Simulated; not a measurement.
# Si2MoN4 (MoSi2N4 type monolayer): band gap by G0W0 on PBEsol

How far does one-shot GW move the PBEsol gap of Si2MoN4 (MoSi2N4 type monolayer)?

Method: PBEsol, then G0W0 on it, plane waves, PAW.

## 1. The structure

The cell holds 7 atoms: 1 Mo, 4 N and 2 Si. Its edges and angles: a = 2.910 Å, b = 2.910 Å, c = 41.200 Å, α = 90.0°, β = 90.0°, γ = 120.0°. It derives from Mo1N4Si2. Vacuum lies along c.

Structure file:

```cif
data_structure
_symmetry_space_group_name_H-M 'P 1'
_symmetry_Int_Tables_number 1
_cell_length_a 2.9100
_cell_length_b 2.9100
_cell_length_c 41.2000
_cell_angle_alpha 90.000
_cell_angle_beta 90.000
_cell_angle_gamma 120.000
_cell_volume 302.14
loop_
_atom_site_label
_atom_site_type_symbol
_atom_site_fract_x
_atom_site_fract_y
_atom_site_fract_z
_atom_site_occupancy
Mo1 Mo 0.00000 0.00000 0.50000 1
N2 N 0.33333 0.66667 0.53034 1
N3 N 0.33333 0.66667 0.46966 1
Si4 Si 0.33333 0.66667 0.57282 1
Si5 Si 0.33333 0.66667 0.42718 1
N6 N 0.66667 0.33333 0.58495 1
N7 N 0.66667 0.33333 0.41505 1
```

The start is a generated structure, not a measured one. At the settings of the band run the largest force is still 0.09 eV/Å. The Coulomb interaction is cut off across the vacuum.

The logs state that the PAW files were generated under PBE.

## 2. Relaxing the structure

The structure is relaxed first.

This step: DFT, PBEsol-D3(BJ), plane waves, PAW; PAW set soft_1.

Input file input.yaml:

```yaml
crystal:
  lattice:
    - [2.91, 0.0, 0.0]
    - [-1.455, 2.520133925, 0.0]
    - [0.0, 0.0, 41.2]
  atoms:
    - { symbol: Mo, position: [0.0, 0.0, 0.5] }
    - { symbol: "N", position: [0.3333333333, 0.6666666667, 0.5303398058] }
    - { symbol: "N", position: [0.3333333333, 0.6666666667, 0.4696601942] }
    - { symbol: Si, position: [0.3333333333, 0.6666666667, 0.572815534] }
    - { symbol: Si, position: [0.3333333333, 0.6666666667, 0.427184466] }
    - { symbol: "N", position: [0.6666666667, 0.3333333333, 0.5849514563] }
    - { symbol: "N", position: [0.6666666667, 0.3333333333, 0.4150485437] }
  periodic: [true, true, false]
kpoints:
  mp_grid: { grid: [9, 9, 1] }
hamiltonian:
  xc: pbesol
  dispersion: d3bj
  pseudopotentials: { kind: paw, paw: { folder: soft_1 }, xc_functional: pbe }
scf:
  occupations: { method: fermi_dirac, width: 0.02 }
relax:
  f_tol: 0.01
  max_steps: 100
  cell: {}
```

On the command line:

```sh
$ dft run input.yaml --threads 2 --pin off --max-ram 92160MiB --backend cuda --events-out ev --progress --plain --runs-dir out --devices 1 --max-vram 13GiB
```

Numbers of over 12 decimals in the logs are rounded to 6 here.

The program printed:

```text
GPUs: using 1 of 1 available (devices: 1).
Engine: dft, x86_64-unknown-linux-gnu
Pseudopotentials: kind: paw
Pseudopotential: Mo, paw, valence charge 14, recommended cutoff 420 eV (normal), soft_1/Mo.paw
Pseudopotential: N, paw, valence charge 5, recommended cutoff 420 eV (normal), soft_1/N.paw
Pseudopotential: Si, paw, valence charge 4, recommended cutoff 420 eV (normal), soft_1/Si.paw
Functional definition: PBEsol
  exchange = pbesol_x
  correlation = pbesol_c
device memory: the entry about to start is reckoned to put 1.9 GiB on a device that reports 41.2 GiB free (of which the cap on the GPU budget leaves the run 13.0 GiB)
GPU FFT provider: cuFFT
GPU libraries: cuBLAS 13.8.2, cuFFT 12.4.0, cuSOLVER 12.3.4
Crystal: 7 atoms, lattice volume = 302.144 Å³
Basis set: ecut = 420 eV, 5861 PW (Γ), exchange–correlation on 40×40×576 points (8 copies of the dense FFT grid, shifted against one another)
Bands: 28, of which v1, the nominal top of the filled ones, is band 21 counted from 1 (20 counted from 0)
Symmetry: 12 space group operations
Space group: P-6m2 (ITA 187), of the structure as read, at distance tolerance 6.7e-5 Å
k-points: 12 of 81 (time reversal used)
Non-local potential: Mo, projectors of the file, l = 0: 3, l = 1: 2, l = 2: 2, l = 3: 1
Non-local potential: N, projectors of the file, l = 0: 2, l = 1: 2, l = 2: 1
Non-local potential: Si, projectors of the file, l = 0: 2, l = 1: 2, l = 2: 1
PAW form: soft (Blöchl's): semilocal exchange-correlation on the pseudo side does not see the compensation charge
PAW frozen core: Mo, regenerated for the run's functional, and the local potential with it (the file was generated under x = pbe(κ = 0.804, μ = 0.219515), c = pbe(β = 0.066725))
PAW frozen core: N, regenerated for the run's functional, and the local potential with it (the file was generated under x = pbe(κ = 0.804, μ = 0.219515), c = pbe(β = 0.066725))
PAW frozen core: Si, regenerated for the run's functional, and the local potential with it (the file was generated under x = pbe(κ = 0.804, μ = 0.219515), c = pbe(β = 0.066725))
PAW one-centre angular grid: Mo, 590 points (default); XC on 64 Gauss nodes
PAW one-centre angular grid: N, 110 points (default); XC on 64 Gauss nodes
PAW one-centre angular grid: Si, 110 points (default); XC on 64 Gauss nodes
Initial density: superposition of atomic densities (neutral atoms: chi_scale 0, normalization atom)
Initial wavefunctions: pseudopotential atomic-orbital guess
GPU buffer pool allocated for 115200 grid points (all kernels)
GPU transforms: local potential and band sums: pruned to the plane-wave sphere, on 20×20×288
Functional: x = pbesol(κ = 0.804, μ = 0.123457), c = pbesol(β = 0.046)
SCF iter   1: F=—  HF=-7672.516016 eV  |F-HF|=—  |Δ(HF+E_count)|=         —  Δρ=9.70e-2  dr2=3.43e1  ethr=3.10e-3  ⟨swp⟩=18.2  Hψ=3356  notcnv=0
preconditioner: auto → Resta (q_TF=auto, 1.964 Å⁻¹)  ε∞=1.8  [insulator: Δε(μ)=2.009 eV  Ē_g=13.519 eV  σ=0.020 eV  W_gap=1.00  n_scr=24 (ndim 8)  ℏωp=12.5 eV  f_vac=0.735  D(μ)=0.00/eV (n_scr^D=0)  ε∞_Penn≈1.8  vacuum switching on, ρ_ref=1.3e-2 e/Å³]
SCF iter   2: F=—  HF=-7666.528493 eV  |F-HF|=—  |Δ(HF+E_count)|=    5.99e0  Δρ=6.82e-2  dr2=2.28e1  ethr=3.10e-3  ⟨swp⟩=5.8  Hψ=1343  notcnv=0  defer=36
SCF iter   3: F=—  HF=-7663.724892 eV  |F-HF|=—  |Δ(HF+E_count)|=    2.80e0  Δρ=2.31e-2  dr2=2.14e0  ethr=3.10e-3  ⟨swp⟩=5.0  Hψ=1054  notcnv=0  defer=12
SCF iter   4: F=—  HF=-7663.328140 eV  |F-HF|=—  |Δ(HF+E_count)|=   3.97e-1  Δρ=1.07e-2  dr2=2.23e-1  ethr=3.10e-3  ⟨swp⟩=2.9  Hψ=708  notcnv=0  defer=12
SCF iter   5: F=—  HF=-7663.329614 eV  |F-HF|=—  |Δ(HF+E_count)|=   1.47e-3  Δρ=5.11e-3  dr2=1.07e-1  ethr=5.31e-4  ⟨swp⟩=3.2  Hψ=901  notcnv=0  defer=12
SCF iter   6: F=—  HF=-7663.313891 eV  |F-HF|=—  |Δ(HF+E_count)|=   1.57e-2  Δρ=2.83e-3  dr2=3.46e-2  ethr=2.55e-4  ⟨swp⟩=2.8  Hψ=560  notcnv=0  defer=12
SCF iter   7: F=—  HF=-7663.309815 eV  |F-HF|=—  |Δ(HF+E_count)|=   4.08e-3  Δρ=5.18e-4  dr2=7.13e-4  ethr=8.24e-5  ⟨swp⟩=3.2  Hψ=733  notcnv=0  defer=12
SCF iter   8: F=—  HF=-7663.309390 eV  |F-HF|=—  |Δ(HF+E_count)|=   4.25e-4  Δρ=1.74e-4  dr2=7.00e-5  ethr=1.70e-6  ⟨swp⟩=3.8  Hψ=853  notcnv=0  defer=12
SCF iter   9: F=—  HF=-7663.309508 eV  |F-HF|=—  |Δ(HF+E_count)|=   1.18e-4  Δρ=7.33e-5  dr2=2.79e-5  ethr=1.67e-7  ⟨swp⟩=3.6  Hψ=728  notcnv=0  defer=12
SCF iter  10: F=—  HF=-7663.309504 eV  |F-HF|=—  |Δ(HF+E_count)|=   4.68e-6  Δρ=3.53e-5  dr2=6.44e-6  ethr=6.64e-8  ⟨swp⟩=2.4  Hψ=520  notcnv=0  defer=12
SCF iter  11: F=—  HF=-7663.309503 eV  |F-HF|=—  |Δ(HF+E_count)|=   5.46e-7  Δρ=8.27e-6  dr2=1.95e-7  ethr=1.53e-8  ⟨swp⟩=3.0  Hψ=615  notcnv=0  defer=12
SCF iter  12: F=-7663.309503 eV  HF=-7663.309503 eV  |F-HF|=8.34e-8  |Δ(HF+E_count)|=   3.54e-8  Δρ=4.77e-6  dr2=9.42e-8  ethr=2.38e-10  ⟨swp⟩=7.5  Hψ=1722  notcnv=0
SCF 1 converged in 12 iterations: F = -7663.309503 eV  dr2 = 9.42e-8
  greatest PAW one-centre occupation: 0.999 electrons in one spin orbital (limit 2), on the Mo atom at site 0 (counted from 0), in its partial waves of l = 0
relax step   1: F+E_penalty+E_count = -7663.30950295 eV  Δ(F+E_penalty+E_count) = +0.000e0 eV  max|allowed force component| = 3.458e-1 eV/Å  Δτ_max = 0.0000 Å  P = -8.826 N/m  Ω = 302.144 Å³  fix = [c, alpha, beta]  reactions: c +0.000 N/m  (12 SCF iters, dr2 threshold 1.00e-7 eV, accepted)
[... from here on, the SCF cycles and remarks between the steps are left out ...]
relax step   2: F+E_penalty+E_count = -7663.36675927 eV  Δ(F+E_penalty+E_count) = -5.726e-2 eV  max|allowed force component| = 2.890e-1 eV/Å  Δτ_max = 0.0309 Å  P = -2.415 N/m  Ω = 297.545 Å³  energy of the carried Pulay correction = +1.916e-3 eV  fix = [c, alpha, beta]  reactions: c +0.000 N/m  (7 SCF iters, dr2 threshold 7.00e-7 eV, accepted)
relax step   3: F+E_penalty+E_count = -7663.37343485 eV  Δ(F+E_penalty+E_count) = -6.676e-3 eV  max|allowed force component| = 4.248e-2 eV/Å  Δτ_max = 0.0100 Å  P = +0.364 N/m  Ω = 295.126 Å³  energy of the carried Pulay correction = +2.935e-3 eV  fix = [c, alpha, beta]  reactions: c +0.000 N/m  (6 SCF iters, dr2 threshold 7.00e-7 eV, accepted)
relax step   4: F+E_penalty+E_count = -7663.37369262 eV  Δ(F+E_penalty+E_count) = -2.578e-4 eV  max|allowed force component| = 2.348e-2 eV/Å  Δτ_max = 0.0062 Å  P = -0.027 N/m  Ω = 295.575 Å³  energy of the carried Pulay correction = +2.746e-3 eV  fix = [c, alpha, beta]  reactions: c +0.000 N/m  (6 SCF iters, dr2 threshold 1.15e-7 eV, accepted)
relax step   5: F+E_penalty+E_count = -7663.37369946 eV  Δ(F+E_penalty+E_count) = -6.840e-6 eV  max|allowed force component| = 8.159e-3 eV/Å  Δτ_max = 0.0009 Å  P = -0.027 N/m  Ω = 295.609 Å³  energy of the carried Pulay correction = +2.731e-3 eV  fix = [c, alpha, beta]  reactions: c +0.000 N/m  (5 SCF iters, dr2 threshold 3.45e-8 eV, accepted)
relax step   6: F+E_penalty+E_count = -7663.37138563 eV  Δ(F+E_penalty+E_count) = +2.314e-3 eV  max|allowed force component| = 8.121e-3 eV/Å  Δτ_max = 0.0000 Å  P = -0.100 N/m  Ω = 295.609 Å³  fix = [c, alpha, beta]  reactions: c +0.000 N/m  stress off target by 1.00e-1 N/m on what of the cell is left free  SCF on the basis re-selected at this cell (its energy is not comparable with the rows above)  (7 SCF iters)
relax step   7: F+E_penalty+E_count = -7663.37141987 eV  Δ(F+E_penalty+E_count) = -3.425e-5 eV  max|allowed force component| = 3.234e-5 eV/Å  Δτ_max = 0.0002 Å  P = -0.002 N/m  Ω = 295.542 Å³  energy of the carried Pulay correction = +2.787e-5 eV  fix = [c, alpha, beta]  reactions: c +0.000 N/m  (5 SCF iters, dr2 threshold 8.66e-9 eV, accepted)
relax step   8: F+E_penalty+E_count = -7663.37140316 eV  Δ(F+E_penalty+E_count) = +1.671e-5 eV  max|allowed force component| = 4.547e-5 eV/Å  Δτ_max = 0.0000 Å  P = -0.003 N/m  Ω = 295.542 Å³  fix = [c, alpha, beta]  reactions: c +0.000 N/m  stress off target by 2.60e-3 N/m on what of the cell is left free  SCF on the basis re-selected at this cell (its energy is not comparable with the rows above)  (6 SCF iters)
basis re-selected at this cell: Δ(F+E_penalty+E_count) = +1.671e-5 eV, ΔP = -0.000 N/m vs the last step (what re-selecting the basis moved, of the pressure what is left beyond the Pulay correction that the steps carried, after the strain that the cell walked since its last selection, with what the two solves' SCF thresholds leave and, on support functions, any second-order correction that the steps lacked; it is no m [...]
SCF converged after 6 iterations
Free energy (F): -7663.371403 eV
Harris-Foulkes:  -7663.371403 eV  (|F-HF|=9.91e-11)
Internal energy: -7663.371403 eV  (E = F + TS)
E sigma→0 (E₀):  -7663.371403 eV
Fermi energy:    -4.530700 eV
--- Per-component energies (eV) ---
  E_band       = -818.441527
  E_kinetic    = 1037.946193
  E_local      = -173084.921884  (includes V_loc(G=0)·N_el)
  E_nonlocal   = 331.487912
  E_hartree    = 85882.247543
  E_xc         = -528.162001
  E_vxc        = -622.026036  (∫ρ·V_xc dr)
  E_paw        = -4643.122736  (= ΣΔE_a)
  E_vpaw       = -245.426433  (= ΣTr[D̂ρ^β])
  E_aug_tail   = 0.003477  (compensation charges beyond the density's cutoff)
  E_ewald      = 83342.208482
  E_disp       = -1.443206  (pairwise vdW)
  E_core_change = 0.384817  (= ΣΔE_core)
  E_smearing   = -0.000000  (= −TS)
  E_closure    = -0.000000  (closes the sum)
  Σ components = -7663.371403   (vs F -7663.371403, Δ=0.00e0)
--- Forces (eV/Å), atoms counted from 1 ---
  atom   1  Mo     0.00000000    -0.00000000     0.00000000
  atom   2  N     -0.00000000     0.00000000    -0.00000500
  atom   3  N     -0.00000000     0.00000000     0.00000500
  atom   4  Si     0.00000000    -0.00000000    -0.00000097
  atom   5  Si     0.00000000    -0.00000000     0.00000097
  atom   6  N      0.00000000     0.00000000    -0.00004547
  atom   7  N      0.00000000     0.00000000     0.00004547
  max |Σ_I F_I| component: 1.85e-16 eV/Å
--- 2D stress c σ (N/m, compression-positive) ---
       -0.002599       0.000000       0.000000
        0.000000      -0.002599       0.000000
        0.000000       0.000000       0.000000
  P = ½ c Tr σ = -0.0026 N/m
--- Band table (eV; the first three rows and the last of 12) ---
  k-point 0: bands = [... 17 lower, -8.0665, -8.0665, -7.7984, -5.4132, -2.5552, -2.5552, -2.2549, -2.2549, ... 3 higher]
  k-point 1: bands = [... 17 lower, -8.3322, -8.3034, -7.5919, -5.6814, -2.7310, -2.6002, -2.3275, -1.9199, ... 3 higher]
  k-point 2: bands = [... 17 lower, -8.7344, -8.6491, -7.7256, -6.4321, -2.6584, -2.6442, -2.0433, -1.2103, ... 3 higher]
  k-point 11: bands = [... 17 lower, -8.5201, -8.0705, -7.6990, -5.7792, -3.6343, -1.2157, -0.3809, -0.2489, ... 3 higher]
  ° read free of the cell's end (the report's vacuum.weakly_bound_levels)
--- Relaxed structure (6 steps of the walk, 6 accepted, 2 SCFs on fresh bases) ---
  F+E_penalty+E_count = -7663.37140316 eV   max|allowed force component| = 4.547e-5 eV/Å   (the final SCF, on the basis selected at the relaxed cell)
  cell:  # Å, volume = 295.5423 Å³
    - [2.878034, 0.0, 0.0]
    - [-1.439017, 2.492451, 0.0]
    - [0.0, 0.0, 41.2]
  atoms:
    - { symbol: Mo, position: [-4.758098676895717e-17, -5.2867763078234667e-17, 0.500000] }
    - { symbol: N, position: [0.333333, 0.666667, 0.529951] }
    - { symbol: N, position: [0.333333, 0.666667, 0.470049] }
    - { symbol: Si, position: [0.333333, 0.666667, 0.572067] }
    - { symbol: Si, position: [0.333333, 0.666667, 0.427933] }
    - { symbol: N, position: [0.666667, 0.333333, 0.584488] }
    - { symbol: N, position: [0.666667, 0.333333, 0.415512] }
```

Elapsed: 11 s, on 1 × NVIDIA H100 80GB HBM3 (shared by 6 runs) with 2 threads of AMD EPYC 7R13 (Zen 3), shared host; peak memory 0.99 GiB; 11 s of CPU time.

Relaxation path:

```tsv
step	energy less that of the first step (eV)	largest force component (eV/Å)	volume (Å³)
1	0.0000	0.3458	302.14
2	-0.0573	0.2890	297.54
3	-0.0639	0.0425	295.13
4	-0.0642	0.0235	295.57
5	-0.0642	0.0082	295.61
6*	-0.0619	0.0081	295.61
7	-0.0619	0.0000	295.54
8*	-0.0619	0.0000	295.54
```

Relaxation steps marked * repeat the geometry before them on a plane-wave basis chosen anew for their cell, so energy and pressure can jump there.

Forces are held to the 12 operations that the run works with; a distortion that breaks them can't arise in this run.

```tsv
cell as run	before	after	change
a (Å)	2.910	2.878	-1.1 %
b (Å)	2.910	2.878	-1.1 %
```

The atoms that moved most (Å, along periodic axes as changes of fractional coordinates times the final cell, across vacuum about the mean position):

```tsv
atom	dx	dy	dz	length
Si4	0.000	0.000	-0.031	0.031
Si5	0.000	0.000	0.031	0.031
N6	0.000	0.000	-0.019	0.019
N7	0.000	0.000	0.019	0.019
N2	0.000	0.000	-0.016	0.016
N3	0.000	0.000	0.016	0.016
```

The program's warnings for this run: band table not solved further.

(Part 1 of 3 ends here.)

[Paths, hosts, dates, memory and timing lines, banners, echoed tables and standing remarks are left out of the program output.]

[Logs are printed without paths, hosts, clocks, repeated set-up lines and the standing remarks that a program may print on its own settings, such as how far it seeks lower states.]

[Runs of the session that timed out or met a known fault of the program may be left out.]

[Cells called generated may have been cut or substituted from an entry of the Crystallography Open Database or the Materials Project.]

[Hosts, paths, dates, database ids (printed as entryN), source tags and the programs' standing remarks are cut or masked in the printed files.]
